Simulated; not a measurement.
# CrGe2N4 bilayer, AB: dipole of the cell against applied field, fitted and tested on a withheld row

System: CrGe2N4 bilayer, AB, 8 N, 4 Ge and 2 Cr in the cell. Cell as run: a = 2.914, b = 2.914, c = 35.301 Å, angles 90.0, 90.0, 120.0°, 14 atoms. From the study “CrGe2N4 bilayer (AB) in a perpendicular field”.

Method: plane-wave DFT, PBEsol-D3(BJ), built-in PAW; response to a field along the normal, atoms held. The program's warnings: xc potential rough in thin density. Semilocal functionals give gaps that are too small, and excitons are not included. The first relaxation ran with spin and lost its moment, and the later runs have none; other magnetic states were not tried. Spin-orbit coupling is left out. The outer anions sit over the metal atoms, one of several polytypes of such layers and not the lowest for every compound.

Computed values, one withheld:

```tsv
applied field (V/Å)	dipole of the cell (e·Å)
-0.05	-0.0343
0	0.0016
0.05	0.0373
0.1	0.0731
0.2	0.1450
0.3	?
```

Q: What dipole of the cell should the row at applied field = 0.3 V/Å hold? Fit a suitable law to the other rows.

**Law.** In a weak field the induced dipole is proportional to the field, so the points should lie on a straight line whose intercept is the permanent dipole. In symbols, p = c0 + c1 F, with dipole of the cell in e·Å.

**Fit.** Least squares on 5 rows: the means are 0.06 for F and 0.04454 for the value; the sums about the means are Sxx = 0.037 and Sxy = 0.026528. So c1 = Sxy/Sxx = 0.716973 and c0 = 0.04454 − c1 × 0.06 = 0.0015216.

```tsv
applied field (V/Å)	computed	fit	computed − fit
-0.05	-0.0343	-0.03433	0.00003
0	0.0016	0.00152	0.00008
0.05	0.0373	0.03737	-0.00007
0.1	0.0731	0.07322	-0.00012
0.2	0.1450	0.14492	0.00008
```

The slope, 0.717 e Å²/V, is the response of the cell; times 14.40 eV Å it is a polarisability volume α of 10.3 Å³. Over the cell's area of 7.352 Å², 4πα/A = 17.6 Å, which in a slab model is d (1 − 1/ε).

**Prediction.** At applied field = 0.3 V/Å the law predicts 0.21661 e·Å. The computed value is 0.2176 e·Å, 0.00099 above the prediction (0.5 % of it). The row lies beyond the fitted rows, so this is an extrapolation. The miss is 12 times the rms residual of the fit, 0.00008.

Measured cost of this study's runs, whether or not they are used above (PBEsol-D3(BJ), CrGe2N4, 14 atoms, k-mesh 18×18×1, cutoff 420 eV), all on 4 threads of Intel Xeon Platinum 8259CL at 2.50GHz (Skylake/Cascade Lake), shared host:

| run | runs | wall time |
| --- | --- | --- |
| SCF, bands and DOS | 2 | 90 to 98 s each |
| SCF and bands | 4 | 48 to 51 s each |

[Logs are printed without paths, hosts, clocks, repeated set-up lines and the standing remarks that a program may print on its own settings, such as how far it seeks lower states.]

[Hosts, paths, dates, database ids (printed as entryN), source tags and the programs' standing remarks are cut or masked in the printed files.]

[Maps of the electrostatic potential energy from the program leave out the sawtooth potential of an applied field or a dipole correction, so their vacuum need not be flat; planar profiles and work functions include it.]
